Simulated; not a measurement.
## Simulated STM of Ta(100)-p(2x2)-Si surface alloy

Aim: Tersoff-Hamann images and vacuum spectra of Ta(100)-p(2x2)-Si surface alloy.

Method: plane-wave DFT, PBE-D3(BJ), built-in PAW, in the first sound run; inputs show where later runs differ.

### 1. Starting point

The cell holds 20 atoms: 19 Ta and 1 Si. Cell: a = 6.620 Å, b = 6.620 Å, c = 23.920 Å, α = 90.0°, β = 90.0°, γ = 90.0°. Vacuum lies along c.

### 2. Relaxation

The structure is relaxed first, because levels and dipoles at a surface follow the positions of the outer atoms.

Input file input.yaml:

```yaml
crystal:
  lattice:
    - [6.62, 0.0, 0.0]
    - [0.0, 6.62, 0.0]
    - [0.0, 0.0, 23.92]
  atoms:
    - { symbol: Ta, position: [0.0, 0.0, 0.3553511706] }
    - { symbol: Ta, position: [0.0, 0.5, 0.3553511706] }
    - { symbol: Ta, position: [0.5, 0.0, 0.3553511706] }
    - { symbol: Ta, position: [0.5, 0.5, 0.3553511706] }
    - { symbol: Ta, position: [0.25, 0.25, 0.4245401338] }
    - { symbol: Ta, position: [0.25, 0.75, 0.4245401338] }
    - { symbol: Ta, position: [0.75, 0.25, 0.4245401338] }
    - { symbol: Ta, position: [0.75, 0.75, 0.4245401338] }
    - { symbol: Ta, position: [0.0, 0.0, 0.493729097] }
    - { symbol: Ta, position: [0.0, 0.5, 0.493729097] }
    - { symbol: Ta, position: [0.5, 0.0, 0.493729097] }
    - { symbol: Ta, position: [0.5, 0.5, 0.493729097] }
    - { symbol: Ta, position: [0.25, 0.25, 0.5629180602] }
    - { symbol: Ta, position: [0.25, 0.75, 0.5629180602] }
    - { symbol: Ta, position: [0.75, 0.25, 0.5629180602] }
    - { symbol: Ta, position: [0.75, 0.75, 0.5629180602] }
    - { symbol: Ta, position: [0.0, 0.0, 0.6321070234] }
    - { symbol: Ta, position: [0.0, 0.5, 0.6321070234] }
    - { symbol: Ta, position: [0.5, 0.0, 0.6321070234] }
    - { symbol: Si, position: [0.5, 0.5, 0.6446488294] }
kpoints:
  mp_grid: { grid: [4, 4, 1] }
hamiltonian:
  xc: pbe
  dispersion: d3bj
scf:
  occupations: { method: fermi_dirac, width: 0.1 }
  convergence: { dr2_threshold: 1.0e-08 }
efield:
  axis: 3
  dipole_correction: true
  ramp_position: 0.97
  ramp_width: 0.06
relax:
  f_tol: 0.015
  max_steps: 90
  constraints: [{ sites: [0, 1, 2, 3, 4, 5, 6, 7] }]
output:
  write_potential: true
  write_density: true
  volumetric_format: npy
```

The run is started by

```
$ dft run input.yaml --threads 4 --pin off --max-ram 6144MiB --backend cpu --events-out ev --progress --plain --runs-dir out
```

Numbers of over 12 decimals in the logs are rounded to 6 here.

Log:

```text
Engine: dft, x86_64-unknown-linux-gnu
Pseudopotentials: kind: paw
Pseudopotential: Ta, paw, valence charge 13, recommended cutoff 420 eV (normal), Ta.paw
Pseudopotential: Si, paw, valence charge 4, recommended cutoff 420 eV (normal), Si.paw
Functional definition: PBE
  parameter kappa = 0.804
  parameter beta = 0.066725
  exchange = pbe_x(kappa = kappa, mu = beta*pi^2/3)
  correlation = pbe_c(beta = beta)
Crystal: 20 atoms, lattice volume = 1048.280 Å³
Basis set: ecut = 420 eV, 20471 PW (Γ), exchange–correlation on 90×90×320 points (8 copies of the dense FFT grid, shifted against one another)
Bands: 151, of which v1, the nominal top of the filled ones, is band 126 counted from 1 (125 counted from 0)
Symmetry: 8 space group operations
Space group: P4mm (ITA 99), of the structure as read, at distance tolerance 1.0e-4 Å
k-points: 6 of 16
Non-local potential: Ta, projectors of the file, l = 0: 3, l = 1: 2, l = 2: 2, l = 3: 1
Non-local potential: Si, projectors of the file, l = 0: 2, l = 1: 2, l = 2: 2
PAW form: soft (Blöchl's): semilocal exchange-correlation on the pseudo side does not see the compensation charge
PAW one-centre angular grid: Ta, 590 points (default); XC on 64 Gauss nodes
PAW one-centre angular grid: Si, 110 points (default); XC on 64 Gauss nodes
Initial density: superposition of atomic densities (neutral atoms: chi_scale 0, normalization atom), corrected by the library's trained network
Initial wavefunctions: pseudopotential atomic-orbital guess
Functional: x = pbe(κ = 0.804, μ = 0.219515), c = pbe(β = 0.066725)
SCF iter   1: F=—  HF=-189343.622217 eV  |F-HF|=—  |Δ(HF+E_count)|=         —  Δρ=7.22e-3  dr2=7.89e0  ethr=1.77e-3  p=-0.054 e·Å  D=-9.34e-3 V/Å  ΔV_dip=0.22 eV  dr2_dipole=3.20e-1  V_vac-E_F(+/−)=4.31/4.09 eV  ⟨swp⟩=11.8  Hψ=4534  notcnv=0
efield: sawtooth ramp at fractional position 0.9700 (set: `efield.ramp_position`, or a place that a band, a saddle search or an elastic batch's reference lends), width 0.0600; the density the first Hamiltonian is built on has a dipole p = -0.054 e·Å; the dipole correction subtracts the counter field D = -9.34e-3 V/Å, which shifts the + side's vacuum level by +0.22 eV against the − side's; the planar-averaged density in the ramp window peaks in size at 4.2e-5 e/Å³
preconditioner: auto → LDOS  [metal: Δε(μ)=0.055 eV  Ē_g=3.442 eV  σ=0.100 eV  W_gap=0.14  n_scr=180 (ndim 8)  ℏωp=11.4 eV  f_vac=0.552  D(μ)=20.18/eV (n_scr^D=102)  β→1.0]
SCF iter   2: F=—  HF=-189343.362271 eV  |F-HF|=—  |Δ(HF+E_count)|=   2.60e-1  Δρ=3.87e-3  dr2=1.60e0  ethr=1.77e-3  p=0.054 e·Å  D=9.24e-3 V/Å  ΔV_dip=-0.22 eV  dr2_dipole=7.15e-3  V_vac-E_F(+/−)=3.67/3.89 eV  ⟨swp⟩=3.3  Hψ=1361  notcnv=0
SCF iter   3: F=—  HF=-189343.301041 eV  |F-HF|=—  |Δ(HF+E_count)|=   6.12e-2  Δρ=6.75e-4  dr2=2.72e-2  ethr=6.36e-4  p=0.033 e·Å  D=5.78e-3 V/Å  ΔV_dip=-0.14 eV  dr2_dipole=3.86e-6  V_vac-E_F(+/−)=3.80/3.94 eV  ⟨swp⟩=3.7  Hψ=1252  notcnv=0
SCF iter   4: F=—  HF=-189343.303937 eV  |F-HF|=—  |Δ(HF+E_count)|=   2.90e-3  Δρ=2.71e-4  dr2=3.00e-3  ethr=1.08e-5  p=0.046 e·Å  D=7.92e-3 V/Å  ΔV_dip=-0.19 eV  dr2_dipole=5.98e-5  V_vac-E_F(+/−)=3.75/3.94 eV  ⟨swp⟩=2.0  Hψ=1183  notcnv=0
SCF iter   5: F=—  HF=-189343.303996 eV  |F-HF|=—  |Δ(HF+E_count)|=   5.93e-5  Δρ=8.44e-5  dr2=3.71e-4  ethr=1.20e-6  p=0.049 e·Å  D=8.53e-3 V/Å  ΔV_dip=-0.20 eV  dr2_dipole=1.81e-4  V_vac-E_F(+/−)=3.74/3.95 eV  ⟨swp⟩=2.0  Hψ=1231  notcnv=0
SCF iter   6: F=—  HF=-189343.304027 eV  |F-HF|=—  |Δ(HF+E_count)|=   3.08e-5  Δρ=2.74e-5  dr2=4.20e-5  ethr=1.48e-7  p=0.052 e·Å  D=8.91e-3 V/Å  ΔV_dip=-0.21 eV  dr2_dipole=5.34e-6  V_vac-E_F(+/−)=3.74/3.95 eV  ⟨swp⟩=2.0  Hψ=1178  notcnv=0
SCF iter   7: F=—  HF=-189343.303980 eV  |F-HF|=—  |Δ(HF+E_count)|=   4.71e-5  Δρ=6.81e-6  dr2=2.80e-6  ethr=1.68e-8  p=0.052 e·Å  D=9.06e-3 V/Å  ΔV_dip=-0.22 eV  dr2_dipole=8.10e-7  V_vac-E_F(+/−)=3.74/3.95 eV  ⟨swp⟩=2.2  Hψ=1271  notcnv=0
SCF iter   8: F=—  HF=-189343.303663 eV  |F-HF|=—  |Δ(HF+E_count)|=   3.17e-4  Δρ=2.57e-6  dr2=2.59e-7  ethr=1.12e-9  p=0.053 e·Å  D=9.13e-3 V/Å  ΔV_dip=-0.22 eV  dr2_dipole=9.83e-9  V_vac-E_F(+/−)=3.74/3.96 eV  ⟨swp⟩=2.2  Hψ=1328  notcnv=0
SCF iter   9: F=—  HF=-189343.303663 eV  |F-HF|=—  |Δ(HF+E_count)|=   8.66e-8  Δρ=9.38e-7  dr2=3.18e-8  ethr=1.03e-10  p=0.053 e·Å  D=9.15e-3 V/Å  ΔV_dip=-0.22 eV  dr2_dipole=9.15e-11  V_vac-E_F(+/−)=3.74/3.96 eV  ⟨swp⟩=2.5  Hψ=1550  notcnv=0
SCF iter  10: F=-189343.303663 eV  HF=-189343.303663 eV  |F-HF|=1.40e-9  |Δ(HF+E_count)|=   1.85e-8  Δρ=2.55e-7  dr2=2.54e-9  ethr=3.98e-12  p=0.053 e·Å  D=9.16e-3 V/Å  ΔV_dip=-0.22 eV  dr2_dipole=5.42e-10  V_vac-E_F(+/−)=3.74/3.96 eV  ⟨swp⟩=11.2  Hψ=6478  notcnv=0
WARN: dispersion: an atom stands within reach of a switch of its C6 between two reference coordination numbers of its element: through that C6 alone, e_disp changes by 0.025 eV or more while the distances to its neighbours run over a stretch of 0.05 Å that contains this geometry (sites counted from 0 in the run's list of atoms or, in a supercell that it derives, in that cell's: here a list of 20) — site 19 (Si): coordination number 3.734 (about 3.27 to 4.20 with every neighbour 0.05 Å farther or nearer), switch near 3.404 between the references 3.868 (weight 0.92) and 2.941 (weight 0.08), e_disp changing by some 0.07 eV. [rest of the remark cut]
SCF 1 converged in 10 iterations: F = -189343.303663 eV  dr2 = 2.54e-9
  greatest PAW one-centre occupation: 0.999 electrons in one spin orbital (limit 2), on the Ta atom at site 11 (counted from 0), in its partial waves of l = 0
relax step   1: F+E_penalty+E_count = -189343.30366297 eV  Δ(F+E_penalty+E_count) = +0.000e0 eV  max|allowed force component| = 2.393e0 eV/Å  Δτ_max = 0.0000 Å  (10 SCF iters, accepted)
Initial density: handed on by an earlier stage of this run
Initial wavefunctions: those handed on with the density
iter 1 solved again at ethr=1.87e-3 eV; its pass at ethr=3.10e-3 eV (dr2=4.70e0 eV) is discarded
SCF iter   1: F=—  HF=-189344.557773 eV  |F-HF|=—  |Δ(HF+E_count)|=         —  Δρ=8.52e-3  dr2=5.69e0  ethr=1.87e-3  p=0.053 e·Å  D=9.16e-3 V/Å  ΔV_dip=-0.22 eV  dr2_dipole=1.02e0  V_vac-E_F(+/−)=3.79/4.01 eV  ⟨swp⟩=1.2  Hψ=2951  notcnv=0
[...]
SCF iter   1: F=—  HF=-189344.847247 eV  |F-HF|=—  |Δ(HF+E_count)|=         —  Δρ=2.55e-4  dr2=5.22e-3  ethr=2.23e-5  p=0.105 e·Å  D=1.82e-2 V/Å  ΔV_dip=-0.43 eV  dr2_dipole=6.00e-4  V_vac-E_F(+/−)=3.53/3.96 eV  ⟨swp⟩=2.0  Hψ=1163  notcnv=0
efield: sawtooth ramp at fractional position 0.9700 (set: `efield.ramp_position`, or a place that a band, a saddle search or an elastic batch's reference lends), width 0.0600; the density the first Hamiltonian is built on has a dipole p = 0.105 e·Å; the dipole correction subtracts the counter field D = 1.82e-2 V/Å, which shifts the + side's vacuum level by -0.43 eV against the − side's; the planar-averaged density in the ramp window peaks in size at 6.4e-7 e/Å³
preconditioner: auto → LDOS  [metal: Δε(μ)=0.097 eV  Ē_g=3.539 eV  σ=0.100 eV  W_gap=0.23  n_scr=180 (ndim 8)  ℏωp=11.4 eV  f_vac=0.566  D(μ)=19.28/eV (n_scr^D=92)  β→1.0]
SCF iter   2: F=—  HF=-189344.847068 eV  |F-HF|=—  |Δ(HF+E_count)|=   1.79e-4  Δρ=1.29e-4  dr2=1.03e-3  ethr=2.08e-6  p=0.105 e·Å  D=1.81e-2 V/Å  ΔV_dip=-0.43 eV  dr2_dipole=1.97e-5  V_vac-E_F(+/−)=3.53/3.97 eV  ⟨swp⟩=2.5  Hψ=1363  notcnv=0
SCF iter   3: F=—  HF=-189344.846988 eV  |F-HF|=—  |Δ(HF+E_count)|=   7.96e-5  Δρ=3.79e-5  dr2=8.43e-5  ethr=4.10e-7  p=0.106 e·Å  D=1.82e-2 V/Å  ΔV_dip=-0.44 eV  dr2_dipole=9.96e-6  V_vac-E_F(+/−)=3.53/3.97 eV  ⟨swp⟩=2.0  Hψ=1291  notcnv=0
SCF iter   4: F=—  HF=-189344.846998 eV  |F-HF|=—  |Δ(HF+E_count)|=   9.29e-6  Δρ=8.29e-6  dr2=2.32e-6  ethr=3.36e-8  p=0.106 e·Å  D=1.82e-2 V/Å  ΔV_dip=-0.44 eV  dr2_dipole=4.03e-8  V_vac-E_F(+/−)=3.53/3.97 eV  ⟨swp⟩=2.8  Hψ=1532  notcnv=0
SCF iter   5: F=—  HF=-189344.846665 eV  |F-HF|=—  |Δ(HF+E_count)|=   3.33e-4  Δρ=2.41e-6  dr2=1.33e-7  ethr=9.24e-10  p=0.106 e·Å  D=1.83e-2 V/Å  ΔV_dip=-0.44 eV  dr2_dipole=2.30e-9  V_vac-E_F(+/−)=3.53/3.97 eV  ⟨swp⟩=2.3  Hψ=1324  notcnv=0
SCF iter   6: F=—  HF=-189344.846665 eV  |F-HF|=—  |Δ(HF+E_count)|=   1.86e-7  Δρ=7.75e-7  dr2=1.11e-8  ethr=3.98e-12  p=0.106 e·Å  D=1.83e-2 V/Å  ΔV_dip=-0.44 eV  dr2_dipole=6.61e-11  V_vac-E_F(+/−)=3.53/3.97 eV  ⟨swp⟩=11.3  Hψ=7055  notcnv=0
SCF iter   7: F=-189344.846665 eV  HF=-189344.846665 eV  |F-HF|=5.82e-11  |Δ(HF+E_count)|=   2.97e-8  Δρ=2.18e-7  dr2=1.34e-9  ethr=3.98e-12  p=0.106 e·Å  D=1.83e-2 V/Å  ΔV_dip=-0.44 eV  dr2_dipole=3.27e-10  V_vac-E_F(+/−)=3.53/3.97 eV  ⟨swp⟩=10.3  Hψ=6074  notcnv=0
SCF 7 converged in 7 iterations: F = -189344.846665 eV  dr2 = 1.34e-9
relax step   7: F+E_penalty+E_count = -189344.84666516 eV  Δ(F+E_penalty+E_count) = -3.814e-4 eV  max|allowed force component| = 9.740e-3 eV/Å  Δτ_max = 0.0040 Å  (7 SCF iters, accepted)
NSCF: frozen V_eff on 6 k-points
the band table was solved once a step of the walk had ended and its energy, with any forces and stress, was formed, with the checks that follow a solve (3942 applications of the Hamiltonian). They found nothing against the state; the energy, forces and stress were not computed again (output.eigenvalues in the input reference)
WARN: The output density's exchange-correlation potential varies sharply where the density is thin. Do not read a vacuum level from v_tot or v_xc, or from such a field of the output density. On a cell that repeats whose density bears no net charge and no dipole along the vacuum's axis use v_es (v_loc + v_h of the components); under efield.dipole_correction with no amplitude use v_es + v_field, which holds any externa [...]
SCF converged after 7 iterations
Free energy (F): -189344.846665 eV
Harris-Foulkes:  -189344.846665 eV  (|F-HF|=5.82e-11)
Internal energy: -189344.194948 eV  (E = F + TS)
E sigma→0 (E₀):  -189344.520806 eV
Entropy (-TS):   -0.651717 eV (-32.586 meV/atom)
Fermi energy:    3.975701 eV
Dipole field:    D = 0.018280 V/Å  (p = 0.105896 e·Å, saw-weighted, corrected)
Work function:   Φ+ = 3.5285 eV   Φ− = 3.9657 eV
Levels:          The Fermi level and band energies are counted from a zero that moves with the ramp; work functions are not
--- Per-component energies (eV) ---
  E_band       = -5670.983001
  E_kinetic    = 6962.590832
  E_local      = -245261.113866  (includes V_loc(G=0)·N_el)
  E_nonlocal   = 307.975573
  E_hartree    = 119179.604192
  E_xc         = -4186.490775
  E_vxc        = -3897.506525  (∫ρ·V_xc dr)
  E_paw        = -160045.545086  (= ΣΔE_a)
  E_vpaw       = -2143.621804  (= ΣTr[D̂ρ^β])
  E_aug_tail   = 0.002782  (compensation charges beyond the density's cutoff)
  E_efield     = 0.000968  (sawtooth field / dipole correction)
  E_vefield    = 1.483125  (∫n·V_field dr)
  E_ewald      = 93707.656613
  E_disp       = -8.876181  (pairwise vdW)
  E_smearing   = -0.651717  (= −TS)
  E_closure    = -0.000000  (closes the sum)
  Σ components = -189344.846665   (vs F -189344.846665, Δ=0.00e0)
--- Forces (eV/Å), atoms counted from 1 ---
  atom   1  Ta    -0.00000000     0.00000000     1.50201060
  atom   2  Ta     0.00000000     0.00000000     1.44841331
  atom   3  Ta     0.00000000     0.00000000     1.44841331
  atom   4  Ta    -0.00000000     0.00000000     1.18906101
  atom   5  Ta    -0.01182018    -0.01182018    -1.39656226
  atom   6  Ta    -0.01182018     0.01182018    -1.39656226
  atom   7  Ta     0.01182018    -0.01182018    -1.39656226
  atom   8  Ta     0.01182018     0.01182018    -1.39656226
  atom   9  Ta     0.00000000     0.00000000    -0.00973992
  atom  10  Ta    -0.00000000     0.00000000    -0.00092572
  atom  11  Ta    -0.00000000     0.00000000    -0.00092572
  atom  12  Ta     0.00000000     0.00000000     0.00865622
  atom  13  Ta    -0.00092019    -0.00092019     0.00134416
  atom  14  Ta    -0.00092019     0.00092019     0.00134416
  atom  15  Ta     0.00092019    -0.00092019     0.00134416
  atom  16  Ta     0.00092019     0.00092019     0.00134416
  atom  17  Ta    -0.00000000     0.00000000     0.00280769
  atom  18  Ta     0.00000000     0.00000000    -0.00391151
  atom  19  Ta     0.00000000     0.00000000    -0.00391151
  atom  20  Si     0.00000000     0.00000000     0.00090899
  max |Σ_I F_I| component: 1.57e-5 eV/Å
--- Band table (eV; the first three rows and the last of 6) ---
  k-point 0: bands = [... 122 lower, 4.0005, 4.0368, 4.1622, 4.1622, 4.4615, 4.4615, 4.4996, 4.6699, ... 21 higher]
  k-point 1: bands = [... 122 lower, 3.8072, 3.8486, 4.0971, 4.1027, 4.1762, 4.1780, 4.4494, 4.4858, ... 21 higher]
  k-point 2: bands = [... 122 lower, 3.7615, 3.7780, 3.8672, 3.9882, 4.0042, 4.0441, 4.2433, 4.2860, ... 21 higher]
  k-point 5: bands = [... 122 lower, 3.1291, 3.1369, 3.1676, 3.1676, 3.2785, 3.8525, 4.3110, 4.3892, ... 21 higher]
--- Relaxed structure (7 steps of the walk, 7 accepted, 0 SCFs on fresh bases) ---
  F+E_penalty+E_count = -189344.84666516 eV   max|allowed force component| = 9.740e-3 eV/Å
  atoms:
    - { symbol: Ta, position: [0.0, 0.0, 0.355351] }
    - { symbol: Ta, position: [0.0, 0.5, 0.355351] }
    - { symbol: Ta, position: [0.5, 0.0, 0.355351] }
    - { symbol: Ta, position: [0.5, 0.5, 0.355351] }
    - { symbol: Ta, position: [0.25, 0.25, 0.424540] }
    - { symbol: Ta, position: [0.25, 0.750000, 0.424540] }
    - { symbol: Ta, position: [0.750000, 0.25, 0.424540] }
    - { symbol: Ta, position: [0.750000, 0.750000, 0.424540] }
    - { symbol: Ta, position: [0, 0.0, 0.491558] }
    - { symbol: Ta, position: [0, 0.5, 0.493024] }
    - { symbol: Ta, position: [0.5, 0.0, 0.493024] }
    - { symbol: Ta, position: [0.5, 0.5, 0.491152] }
    - { symbol: Ta, position: [0.249917, 0.249917, 0.562554] }
    - { symbol: Ta, position: [0.249917, 0.750083, 0.562554] }
    - { symbol: Ta, position: [0.750083, 0.249917, 0.562554] }
    - { symbol: Ta, position: [0.750083, 0.750083, 0.562554] }
    - { symbol: Ta, position: [0, 0.0, 0.619723] }
    - { symbol: Ta, position: [0, 0.5, 0.623195] }
    - { symbol: Ta, position: [0.5, 0.0, 0.623195] }
    - { symbol: Si, position: [0.5, 0.5, 0.612998] }
```

Wall time 1.8 min (4 threads of Intel Xeon Platinum 8488C (Sapphire Rapids), shared host); peak memory 3.1 GiB; 6.9 min of CPU time.

Step by step:

| step | energy less that of the first step (eV) | largest force component (eV/Å) |
| --- | --- | --- |
| 1 | 0.0000 | 2.3930 |
| 2 | -0.9255 | 1.6482 |
| 3 | -1.2465 | 1.1311 |
| 4 | -1.4385 | 0.6183 |
| 5 | -1.5131 | 0.2920 |
| 6 | -1.5426 | 0.0350 |
| 7 | -1.5430 | 0.0097 |

Forces are held to the 8 operations that the run works with; a distortion that breaks them can't arise in this run.

The atoms that moved most (Å):

| atom | dx | dy | dz | length |
| --- | --- | --- | --- | --- |
| Si20 | 0.000 | 0.000 | -0.757 | 0.757 |
| Ta17 | 0.000 | 0.000 | -0.296 | 0.296 |
| Ta19 | 0.000 | 0.000 | -0.213 | 0.213 |
| Ta18 | 0.000 | 0.000 | -0.213 | 0.213 |
| Ta12 | 0.000 | 0.000 | -0.062 | 0.062 |
| Ta9 | 0.000 | 0.000 | -0.052 | 0.052 |
| Ta11 | 0.000 | 0.000 | -0.017 | 0.017 |
| Ta10 | 0.000 | 0.000 | -0.017 | 0.017 |

Numbers from this step:

```yaml
energy_at_zero_smearing: -189344.5208 eV
work_function_upper_face: 3.528 eV
work_function_lower_face: 3.966 eV
dipole_along_the_normal: 0.1059 e·Å
step_between_the_vacuum_levels: -0.4372 eV
```

The relaxation took 7 steps and lowered the energy by 1.5 eV; the largest force on the free atoms ends at 0.0097 eV/Å.

The work function of the upper face is 3.53 eV.

(Part 1 of 3 ends here.)

[Logs are printed without paths, hosts, clocks, repeated set-up lines and the standing remarks that a program may print on its own settings, such as how far it seeks lower states.]

[Hosts, paths, dates, database ids (printed as entryN), source tags and the programs' standing remarks are cut or masked in the printed files.]
